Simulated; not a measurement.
# From PBE to G0W0: InS/InS (GaSe type multilayer)

Aim: the quasiparticle gap of InS/InS (GaSe type multilayer), starting from PBE.

Method: PBE, then G0W0 on it, plane waves, PAW.

Report form: the programs' logs are mostly left out.

### 1. Starting point

The cell holds 8 atoms: 4 In and 4 S. Its edges and angles: a = 3.920 Å, b = 3.920 Å, c = 54.000 Å, α = 90.0°, β = 90.0°, γ = 120.0°. Regions: layer 1 (InS), 4 atoms (2 In and 2 S); layer 2 (InS), 4 atoms (2 In and 2 S). Vacuum lies along c.

Structure file:

```cif
data_structure
_symmetry_space_group_name_H-M 'P 1'
_symmetry_Int_Tables_number 1
_cell_length_a 3.9200
_cell_length_b 3.9200
_cell_length_c 54.0000
_cell_angle_alpha 90.000
_cell_angle_beta 90.000
_cell_angle_gamma 120.000
_cell_volume 718.62
loop_
_atom_site_label
_atom_site_type_symbol
_atom_site_fract_x
_atom_site_fract_y
_atom_site_fract_z
_atom_site_occupancy
In1 In 0.33333 0.66667 0.45037 1
In2 In 0.33333 0.66667 0.39796 1
S3 S 0.66667 0.33333 0.47222 1
S4 S 0.66667 0.33333 0.37611 1
In5 In 0.66667 0.33333 0.60204 1
In6 In 0.66667 0.33333 0.54963 1
S7 S 0.33333 0.66667 0.62389 1
S8 S 0.33333 0.66667 0.52778 1
```

The start is a generated structure, not a measured one. At the settings of the band run the largest force is still 0.07 eV/Å. The Coulomb interaction is cut off across the vacuum.

### 2. Relaxing the structure

The structure is relaxed first.

This step: DFT, PBE-D3(BJ), plane waves, PAW; PAW set soft_1.

Contents of input.yaml:

```yaml
crystal:
  lattice:
    - [3.92, 0.0, 0.0]
    - [-1.96, 3.3948195828, 0.0]
    - [0.0, 0.0, 54.0]
  atoms:
    - { symbol: In, position: [0.3333333333, 0.6666666667, 0.4503703704] }
    - { symbol: In, position: [0.3333333333, 0.6666666667, 0.3979629629] }
    - { symbol: S, position: [0.6666666667, 0.3333333333, 0.4722222222] }
    - { symbol: S, position: [0.6666666667, 0.3333333333, 0.3761111111] }
    - { symbol: In, position: [0.6666666667, 0.3333333333, 0.6020370371] }
    - { symbol: In, position: [0.6666666667, 0.3333333333, 0.5496296296] }
    - { symbol: S, position: [0.3333333333, 0.6666666667, 0.6238888889] }
    - { symbol: S, position: [0.3333333333, 0.6666666667, 0.5277777778] }
  periodic: [true, true, false]
kpoints:
  mp_grid: { grid: [6, 6, 1] }
hamiltonian:
  xc: pbe
  dispersion: d3bj
  pseudopotentials: { kind: paw, paw: { folder: soft_1 } }
scf:
  occupations: { method: fermi_dirac, width: 0.02 }
relax:
  f_tol: 0.01
  max_steps: 100
  cell: {}
```

Started as:

```bash
$ dft run input.yaml --threads 8 --pin off --max-ram 17510MiB --backend cpu --events-out ev --progress --plain --runs-dir out
```

It took 12 s on 8 threads of Arm Neoverse V2, shared host; peak memory 1.4 GiB; 84 s of CPU time.

The steps of the relaxation:

```
step  energy less that of the first step (eV)  largest force component (eV/Å)  volume (Å³)
   1                                   0.0000                          0.1123       718.62
   2                                   0.0119                          0.4515       704.73
   3                                  -0.0236                          0.0203       704.59
   4                                  -0.0240                          0.0035       703.51
  5*                                  -0.0234                          0.0035       703.51
```

Relaxation steps marked * repeat the geometry before them on a plane-wave basis chosen anew for their cell, so energy and pressure can jump there. Relaxation step 2 was tried and not accepted.

The run keeps the 12 symmetry operations that it works with, so distortions that break them were not tested.

```
cell as run  before  after  change
      a (Å)   3.920  3.879  -1.1 %
      b (Å)   3.920  3.879  -1.1 %
```

The atoms that moved most (Å, along periodic axes as changes of fractional coordinates times the final cell, across vacuum about the mean position):

| atom | dx | dy | dz | length |
| --- | --- | --- | --- | --- |
| In5 | 0.000 | 0.000 | -0.059 | 0.059 |
| In2 | 0.000 | 0.000 | 0.059 | 0.059 |
| S4 | 0.000 | 0.000 | 0.048 | 0.048 |
| S7 | 0.000 | 0.000 | -0.048 | 0.048 |
| S3 | 0.000 | 0.000 | 0.031 | 0.031 |
| S8 | 0.000 | 0.000 | -0.031 | 0.031 |
| In1 | 0.000 | 0.000 | 0.027 | 0.027 |
| In6 | 0.000 | 0.000 | -0.027 | 0.027 |

### 3. Bands along the symmetry lines

Levels along a band path and on the mesh show where this functional puts the band edges.

This step: DFT, PBE, plane waves, PAW; PAW set soft_1.

The cell differs from the one that the last finished run ended in (c 54.000 → 49.800 Å).

Contents of input.yaml:

```yaml
crystal:
  lattice:
    - [3.8785690487, 0.0, 0.0]
    - [-1.9392845244, 3.3589393265, 0.0]
    - [0.0, 0.0, 49.8]
  atoms:
    - { symbol: In, position: [0.3333333333, 0.6666666667, 0.4467354628] }
    - { symbol: In, position: [0.3333333333, 0.6666666667, 0.390549983] }
    - { symbol: S, position: [0.6666666667, 0.3333333333, 0.470502757] }
    - { symbol: S, position: [0.6666666667, 0.3333333333, 0.3666339548] }
    - { symbol: In, position: [0.6666666667, 0.3333333333, 0.609450017] }
    - { symbol: In, position: [0.6666666667, 0.3333333333, 0.5532645372] }
    - { symbol: S, position: [0.3333333333, 0.6666666667, 0.6333660452] }
    - { symbol: S, position: [0.3333333333, 0.6666666667, 0.529497243] }
  periodic: [true, true, false]
kpoints:
  mp_grid: { grid: [6, 6, 1] }
  band_path:
    path:
      - [0, 0, 0]
      - [0.5, 0, 0]
      - [0.3333333333333, 0.3333333333333, 0]
      - [0, 0, 0]
    npoints: 10
hamiltonian:
  xc: pbe
  pseudopotentials: { kind: paw, paw: { folder: soft_1 } }
scf:
  occupations: { method: fermi_dirac, width: 0.02 }
  n_extra_bands: 6
output:
  eigenvalues: true
  forces: true
  stress: true
  write_density: true
  write_potential: true
  elf: true
  volumetric_format: npy
```

It took 6.4 s on 8 threads; peak memory 1.5 GiB; 45 s of CPU time.

This step gave:

```yaml
filled_bands: 38
gap: 1.384 eV
valence_top_at: k = (0.100, 0.000, 0.000)
conduction_bottom_at: Γ
least_direct_gap: 1.420 eV
cell_height: 49.80 Å
thickness_between_outer_atoms: 13.28 Å
ionisation_potential_top_face: 6.117 eV
electron_affinity_top_face: 4.733 eV
```

Over mesh and path the gap is 1.384 eV, from k = (0.100, 0.000, 0.000) to k = Γ. The least direct gap found is 1.420 eV, at k = Γ. On the 6×6×1 mesh alone the same run gives 1.420 eV, so that mesh misses an edge of PBE: 1.420 − 1.384 = +0.036 eV.

Electronic bands along the path, in eV, zero at the top of the highest nominally filled band:

```
  point  band 35  band 36  band 37  band 38  band 39  band 40  band 41  band 42
      Γ    -0.94    -0.94    -0.70    -0.04     1.38     1.93     2.95     3.03
halfway    -1.48    -1.40    -0.40    -0.23     2.66     2.72     2.91     3.13
      M    -1.82    -1.81    -1.27    -0.95     1.98     2.23     2.33     2.62
halfway    -1.84    -1.69    -1.21    -0.94     2.45     2.49     2.81     3.09
      K    -1.74    -1.74    -1.10    -1.10     2.30     2.55     3.24     3.24
halfway    -1.85    -1.70    -0.39    -0.34     2.93     3.00     3.26     3.37
      Γ    -0.94    -0.94    -0.70    -0.04     1.38     1.93     2.95     3.03
```

Electrostatic potential energy in the ca plane at fractional y = 0.333, with atoms of S and In within 0.2 Å of it. With pseudopotentials it is smooth inside the atoms' cores, unlike the true potential.

Ten even steps from '0' (-41 eV) to '9' (0 eV), each cell a mean:
```
99999999999999999998778888999988887789999998
99999999999999999973115899999999841148999987
99999999999999999950001799999998600006999986
99999999999999999950001799999998600006999986
99999999999999999972004899999999730038999987
99999999999999999997668889999988876689999998
99999999999999999999988888899888888999999998
99999999999999999999988777899877788999999988
99999999999999999999987777899877788999999988
99999999999999999999988888899887888999999988
```
Columns run along c (16.0 Å, from fractional 0.22 to 0.54 of the cell; values clipped at the 3rd and 97th percentile), rows up along a (3.9 Å). Atoms in or near the plane, at fractional coordinates: S at (0.47, 0.67), S at (0.37, 0.67).

ELF in the ca plane at fractional y = 0.333, with atoms of S and In within 0.2 Å of it. It is the smooth field of the valence electrons, not physical close to the nuclei.

Ten even steps from '0' (0.00) to '9' (0.92), each cell a mean:
```
00000000000000024678887422111123578886201233
00000000000000146899888741000025788899610011
00000000000001258997127852000026861289820012
00000000000001258997017852000026861189820012
00000000000000247999778741000025887799610011
00000000000000124788887531111123588887200233
00000000000000001345553222233222245542002566
00000000000000000001111222354322211100015777
00000000000000000000111222354322211100015777
00000000000000001234543222343322234442003566
```
Columns run along c (16.0 Å, from fractional 0.22 to 0.54 of the cell), rows up along a (3.9 Å). Atoms in or near the plane, at fractional coordinates: S at (0.47, 0.67), S at (0.37, 0.67).

### 4. G0W0 on the 6×6×1 mesh

G0W0 replaces the xc potential by a self-energy built once from the orbitals of the start. Levels are corrected in the window of bands that the input names, at points of the mesh.

This step: G0W0 on PBE, plane waves, PAW; PAW set soft_1.

input.yaml, the sections that differ from step 3:

```yaml
kpoints:
  mp_grid: { grid: [6, 6, 1] }
scf:
  occupations: { method: fixed }
  convergence: { dr2_threshold: 1.0e-10 }
gw:
  n_empty_bands: 520
  ecut_chi: 50.0
  qp_bands: [v2, c2]
  qp_kpoints: band_edges
  screening: { model: contour_deformation }
# crystal, hamiltonian: as in step 3
# output: removed
```

Wall time 3.1 min (8 threads); peak memory 8.9 GiB.

This step gave:

```yaml
bands_summed: 558
plane_waves_in_the_screening_matrix: 501
q_points_in_the_mesh: 36
g0w0_gap_over_the_corrected_points: 2.377 eV
k_of_the_valence_top: 0, 0, 0
k_of_the_conduction_bottom: 0, 0, 0
starting_gap_on_the_mesh: 1.420 eV
z_at_the_valence_top: 0.7516
z_at_the_conduction_bottom: 0.7814
least_direct_g0w0_gap_over_the_corrected_points: 2.377 eV
```

Over 6 of 7 irreducible mesh points the G0W0 gap is 2.377 eV, direct, at k = Γ. The PBE gap of this run on the mesh is 1.420 eV. The two states that bound the G0W0 gap lie that far apart at the start, so the correction of the gap is 2.377 − 1.420 = +0.957 eV.

Labels follow the order of the start: v1 is the top filled band, c1 the lowest empty one; levels that stay degenerate share a row, the window can cut a multiplet, doubted levels are not marked in this list, bands outside the window were not corrected, and the list may be a part of the corrected levels. Levels before and after the correction, in eV, zero at the valence-band top of each column:

```csv
,conduction bottom,valence top
Kohn-Sham,1.42,0.00
G0W0,2.38,0.00
```

```csv
,level,occupation,energy (eV)
Kohn-Sham,Γ v2,2,-0.660
Kohn-Sham,Γ v1,2,0.000
Kohn-Sham,Γ c1,0,1.420
Kohn-Sham,Γ c2,0,1.968
G0W0,Γ v2,2,-0.808
G0W0,Γ v1,2,0.000
G0W0,Γ c1,0,2.377
G0W0,Γ c2,0,3.039
```

The parts of the quasiparticle energy for the two states that bound the G0W0 gap, in eV on the run's own scale (QP = start + Σx + Σc − Vxc, with Σc at the quasiparticle energy):

| edge | k | band | start | Σx | Σc | Vxc | Z | QP |
| --- | --- | --- | --- | --- | --- | --- | --- | --- |
| valence top | Γ | 38 | −6.153 | −16.151 | 1.506 | −14.309 | 0.752 | −6.489 |
| conduction bottom | Γ | 39 | −4.733 | −10.193 | −2.870 | −13.684 | 0.781 | −4.112 |

### 5. Spin-orbit coupling in PBE

This run has two-component orbitals with spin-orbit coupling.

This step: DFT, PBE with spin-orbit coupling, plane waves, PAW; PAW set soft_1.

input.yaml: that of step 4 with these lines changed.

```diff
@@ -17,13 +17,25 @@
   mp_grid: { grid: [6, 6, 1] }
+  band_path:
+    path:
+      - [0.0, 0.0, 0.0]
+      - [0.5, 0.0, 0.0]
+      - [0.3333333333, 0.3333333333, 0.0]
+      - [0.1, 0.0, 0.0]
+    npoints: 1
 hamiltonian:
   xc: pbe
-  pseudopotentials: { kind: paw, paw: { folder: soft_1 } }
+  pseudopotentials: { kind: paw_fr, paw: { folder: soft_1 } }
 scf:
   occupations: { method: fixed }
-  convergence: { dr2_threshold: 1.0e-10 }
-gw:
-  n_empty_bands: 520
-  ecut_chi: 50.0
-  qp_bands: [v2, c2]
-  qp_kpoints: band_edges
-  screening: { model: contour_deformation }
+  n_extra_bands: 12
+magnetization:
+  noncollinear: true
+  spin_orbit: true
+output:
+  eigenvalues: true
+  forces: true
+  stress: true
+  write_density: true
+  write_potential: true
+  elf: true
+  volumetric_format: npy
```

The job ended after 29 s (8 threads; peak memory 4.5 GiB).

Numbers from this step:

```yaml
gap: 1.385 eV
valence_top_at: k = (0.100, 0.000, 0.000)
conduction_bottom_at: Γ
least_direct_gap: 1.419 eV
cell_height: 49.80 Å
thickness_between_outer_atoms: 13.28 Å
ionisation_potential_top_face: 6.114 eV
electron_affinity_top_face: 4.729 eV
```

Over mesh and listed points the gap is 1.385 eV, from k = (0.100, 0.000, 0.000) to k = Γ. The least direct gap found is 1.419 eV, at k = Γ. On the 6×6×1 mesh alone the same run gives 1.419 eV, so that mesh misses an edge of PBE+SOC: 1.419 − 1.385 = +0.034 eV. PBE+SOC against PBE: 1.385 − 1.384 = +0.001 eV, with the same mesh, set of files (read in its fully relativistic form for the spin-orbit run) and cutoff, and both edges at the same k points. The spin-orbit run sees mesh and listed points alone, so its gap is an upper bound: the coupling can move an edge off these points, and the change over the zone, its sign included where it is small, is not known.

### 6. The runs together

Each gap is the least one over the points named; times are wall times on shared hosts, not benchmarks. A G0W0 time includes the run's own self-consistent start. Runs with listed points see these and the mesh alone, so an edge that moves elsewhere is missed. Rows marked * are further runs, not shown as steps, whose inputs differ from the G0W0 step on the same start in the columns given; solver thresholds can differ too.

```
    level   mesh       files, cutoff  bands summed, screening                          points  gap (eV)            valence top  conduction bottom  least direct gap (eV)     time
      PBE  6×6×1  soft_1 PAW, 420 eV                        -                   mesh and path     1.384  (0.100, 0.000, 0.000)                  Γ                  1.420    6.4 s
  PBE+SOC  6×6×1  soft_1 PAW, 420 eV                        -          mesh and listed points     1.385  (0.100, 0.000, 0.000)                  Γ                  1.419     29 s
G0W0@PBE*  6×6×1  soft_1 PAW, 420 eV               256, 28 eV  6 of 7 irreducible mesh points     2.386                      Γ                  Γ                  2.386     58 s
 G0W0@PBE  6×6×1  soft_1 PAW, 420 eV               558, 50 eV  6 of 7 irreducible mesh points     2.377                      Γ                  Γ                  2.377  3.1 min
```

### 7. Outcome

```json
{
 "PBE gap over mesh and path": "1.384 eV, from k = (0.100, 0.000, 0.000) to k = Γ",
 "G0W0@PBE gap over 6 of 7 irreducible mesh points": "2.377 eV, direct, at k = Γ",
 "PBE+SOC gap over mesh and listed points": "1.385 eV",
 "GW settings": "6×6×1 mesh, 520 empty bands, screening to 50 eV, PAW set soft_1 files",
 "known limits": "finite bands, screening cutoff and k mesh; no spin-orbit coupling in G0W0; d shells not analysed; screening cutoff under 40 eV in some runs"
}
```

**Reading.** Over 6 of 7 irreducible mesh points the G0W0 gap is 2.377 eV, direct, at k = Γ. The PBE gap of this run on the mesh is 1.420 eV. The two states that bound the G0W0 gap lie that far apart at the start, so the correction of the gap is 2.377 − 1.420 = +0.957 eV. The valence state moves by −6.489 − (−6.153) = −0.336 eV and the conduction state by −4.112 − (−4.733) = +0.621 eV, on the run's own scale; with 256 bands the edge states move by −0.101 and +0.865 eV, so the split between the edges depends on the bands and cutoff. Over mesh and path, PBE puts the valence top at k = (0.100, 0.000, 0.000), where no G0W0 correction was computed. The G0W0 gap over the whole zone is therefore not known from this run; at its settings it can only be equal to or under the 2.377 eV found, and no correction is carried over from another point. For the start itself the gap is 1.384 eV over mesh and path and 1.420 eV on the mesh of the G0W0 run. From 256 bands and 28 eV to 558 bands and 50 eV the gap moves by 2.377 − 2.386 = −0.009 eV; bands and screening cutoff rise together, so their parts are not told apart. Two runs can't test a law of convergence, so the limit is not known. PBE+SOC against PBE: 1.385 − 1.384 = +0.001 eV, with the same mesh, set of files (read in its fully relativistic form for the spin-orbit run) and cutoff, and both edges at the same k points. The spin-orbit run sees mesh and listed points alone, so its gap is an upper bound: the coupling can move an edge off these points, and the change over the zone, its sign included where it is small, is not known. What spin-orbit coupling does to the G0W0 levels was not computed, so no sum with the G0W0 gap is formed. The G0W0 runs are scalar-relativistic. One-shot GW is known to converge slowly in bands for compounds with shallow d shells. The cell holds In; the filling of the d shell and its place against the gap were not analysed here. No pair of G0W0 runs that differ in the mesh alone is shown (6×6×1 is a supercell whose nearest images lie 23 Å apart), so the error from the mesh is not known here. G0W0 is shown with one set of atomic data (soft_1 PAW), so the error from the files is not known here. A screening cutoff under 40 eV is crude: G0W0@PBE with 256 bands at 28 eV.

[Paths, hosts, dates, memory and timing lines, banners, echoed tables and standing remarks are left out of the program output.]

[Logs are printed without paths, hosts, clocks, repeated set-up lines and the standing remarks that a program may print on its own settings, such as how far it seeks lower states.]

[Runs of the session that timed out or met a known fault of the program may be left out.]

[Cells called generated may have been cut or substituted from an entry of the Crystallography Open Database or the Materials Project.]

[Hosts, paths, dates, database ids (printed as entryN), source tags and the programs' standing remarks are cut or masked in the printed files.]
